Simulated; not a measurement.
Records of electronic-structure calculations.

```
Simulated STM of Au(110)-(1x2)-Cu surface alloy
1.0
     8.16000    0.00000    0.00000
     0.00000    2.88500    0.00000
     0.00000    0.00000   23.06999
Au Cu
9 1
Direct
  0.00000 0.00000 0.36844
  0.50000 0.00000 0.36844
  0.25000 0.50000 0.43097
  0.75000 0.50000 0.43097
  0.00000 0.00000 0.48946
  0.50000 0.00000 0.48986
  0.25990 0.50000 0.56056
  0.74010 0.50000 0.56056
  0.00000 0.00000 0.60690
  0.50000 0.00000 0.59807
# method: plane-wave DFT, LDA, built-in PAW; Tersoff-Hamann images (and 1 further level or step)
# program: unnamed code
# settings of one run: cutoff 420 eV, 8×20×1 k-mesh, Fermi-Dirac occupations, smearing width 0.05 eV, surface Au(110)-(1x2)-Cu surface alloy, biases (-0.1, -0.5, -1, 0.1, 0.5, 1) V, heights (3.5) Å
# cost: 4 runs, 16 min in all on 4 threads of Arm Neoverse N1, shared host (the runs of this entry)
# notes: The program’s warnings: published levels not confirmed and xc potential rough in thin density. Windows of 0.1 eV or less hold few states of the mesh, so their images are sensitive to sampling. The in-plane cell was held at the value typed in, not relaxed. Spin-orbit coupling is left out, which matters for the bands of elements this heavy.
# work function: 5.14 eV
# filled states, sample bias -0.1 V, setpoint the mean density at 3.5 Å: corrugation 0.23 Å, highest 1.4 Å off the nearest upper atom (Au)
# filled states, sample bias -0.5 V, setpoint the mean density at 3.5 Å: corrugation 0.38 Å, highest over Au
# filled states, sample bias -1 V, setpoint the mean density at 3.5 Å: corrugation 0.39 Å, highest over Au
# empty states, sample bias +0.1 V, setpoint the mean density at 3.5 Å: corrugation 0.37 Å, highest over Au
# empty states, sample bias +0.5 V, setpoint the mean density at 3.5 Å: corrugation 0.40 Å, highest over Au
# empty states, sample bias +1 V, setpoint the mean density at 3.5 Å: corrugation 0.47 Å, highest over Au
```

[Logs are printed without paths, hosts, clocks, repeated set-up lines and the standing remarks that a program may print on its own settings, such as how far it seeks lower states.]

[Hosts, paths, dates, database ids (printed as entryN), source tags and the programs' standing remarks are cut or masked in the printed files.]
